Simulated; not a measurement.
**I(V) of Os(0001) / 5.5 Å vacuum / Re(0001)**

Wanted: I(V), the biased transmission and the potential profile of Os(0001) / 5.5 Å vacuum / Re(0001).

Program: an electronic-structure code. Level of theory: plane-wave DFT, LDA, PAW files; density and current solved under bias between two reservoirs (Landauer), atoms on ideal sites; PAW set soft_1. Results are calculated unless marked as measured.

The cell holds 23 atoms: 12 Os and 11 Re. Its edges and angles: a = 2.734 Å, b = 2.734 Å, c = 65.987 Å, α = 90.0°, β = 90.0°, γ = 120.0°. It derives from Os and Re. Regions: left lead, 12 atoms (12 Os); right lead, 11 atoms (11 Re). Vacuum lies along c.

* conductance at 0 V: 3.2e13 S/m²
* current density at -0.6 V: -1.51e13 A/m²
* current density at -0.3 V: -6.29e12 A/m²
* current density at 0.3 V: 8.64e12 A/m²
* current density at 0.6 V: 2.30e13 A/m²
* voltage drop at 0.6 V: 0.557 V

The junction passes 2.3e13 A/m² at 0.6 V and has a conductance of 3.2e13 S/m² at 0 V. With 0.027 G0 per surface cell the junction is in the tunnelling regime. 92.8 % of the bias falls between the cuts in the two leads at 0.6 V, the rest at the reservoirs. From 0.3 to 0.6 V in size, I/V changes by a factor of 1.3 on the positive branch (superlinear) and 1.2 on the negative one (superlinear). At ±0.6 V the current is 1.5 times larger when the lower lead has the higher Fermi level, and the half mesh gives the same sense (1.9). The leads' potential fails to repeat by up to 118 meV, more than the few hundredths of an eV wanted. On every other k-point the current differs by up to 28 % (at 0.3 V), so the mesh isn't converged. Spin-orbit coupling is left out, which matters for Os and Re. Re(0001) is compressed by 0.97 % in plane to fit Os(0001), at its own atomic volume.

**Question.** Which input and command would start the first run of this session?

A: The input that was run:

The input, input.yaml:

```yaml
crystal:
  lattice:
    - [2.7341, 0.0, 0.0]
    - [-1.36705, 2.3678000565, 0.0]
    - [0.0, 0.0, 65.9868437133]
  atoms:
    - { symbol: Os, position: [0.3333333333, 0.6666666667, 0.1060817522] }
    - { symbol: Os, position: [0.6666666667, 0.3333333333, 0.1388132768] }
    - { symbol: Os, position: [0.3333333333, 0.6666666667, 0.1715448014] }
    - { symbol: Os, position: [0.6666666667, 0.3333333333, 0.204276326] }
    - { symbol: Os, position: [0.3333333333, 0.6666666667, 0.2370078507] }
    - { symbol: Os, position: [0.6666666667, 0.3333333333, 0.2697393753] }
    - { symbol: Os, position: [0.3333333333, 0.6666666667, 0.3024708999] }
    - { symbol: Os, position: [0.6666666667, 0.3333333333, 0.3352024245] }
    - { symbol: Os, position: [0.3333333333, 0.6666666667, 0.3679339492] }
    - { symbol: Os, position: [0.6666666667, 0.3333333333, 0.4006654738] }
    - { symbol: Os, position: [0.3333333333, 0.6666666667, 0.4333969984] }
    - { symbol: Os, position: [0.6666666667, 0.3333333333, 0.466128523] }
    - { symbol: Re, position: [0.6666666667, 0.3333333333, 0.5494784712] }
    - { symbol: Re, position: [0.3333333333, 0.6666666667, 0.5839224488] }
    - { symbol: Re, position: [0.6666666667, 0.3333333333, 0.6183664265] }
    - { symbol: Re, position: [0.3333333333, 0.6666666667, 0.6528104042] }
    - { symbol: Re, position: [0.6666666667, 0.3333333333, 0.6872543818] }
    - { symbol: Re, position: [0.3333333333, 0.6666666667, 0.7216983595] }
    - { symbol: Re, position: [0.6666666667, 0.3333333333, 0.7561423372] }
    - { symbol: Re, position: [0.3333333333, 0.6666666667, 0.7905863148] }
    - { symbol: Re, position: [0.6666666667, 0.3333333333, 0.8250302925] }
    - { symbol: Re, position: [0.3333333333, 0.6666666667, 0.8594742702] }
    - { symbol: Re, position: [0.6666666667, 0.3333333333, 0.8939182478] }
kpoints:
  mp_grid: { grid: [8, 8, 1] }
hamiltonian:
  xc: lda
  pseudopotentials: { kind: paw, paw: { folder: soft_1 }, xc_functional: pbe }
scf:
  occupations: { method: fermi_dirac, width: 0.1 }
  max_iter: 80
output:
  current_voltage:
    leads: [[5, 7], [16, 18]]
    bias: [0.3, -0.3, 0.6, -0.6]
    kmesh: [18, 18]
    de: 0.036
    electrode_ends: [11, 12]
  write_potential: true
  write_density: true
  volumetric_format: npy
  elf: true
```

Started as:

```
$ dft run input.yaml --threads 4 --pin off --max-ram 15360MiB --backend cpu --events-out ev --progress --plain --runs-dir out
```

Measured cost of a run of the study that this comes from (SCF and current under bias, LDA, Re11Os12, 23 atoms, k-mesh 8×8×1, cutoff 420 eV): 9.5 min on 4 threads of Arm Neoverse V2, shared host.

[Logs are printed without paths, hosts, clocks, repeated set-up lines and the standing remarks that a program may print on its own settings, such as how far it seeks lower states.]

[Hosts, paths, dates, database ids (printed as entryN), source tags and the programs' standing remarks are cut or masked in the printed files.]
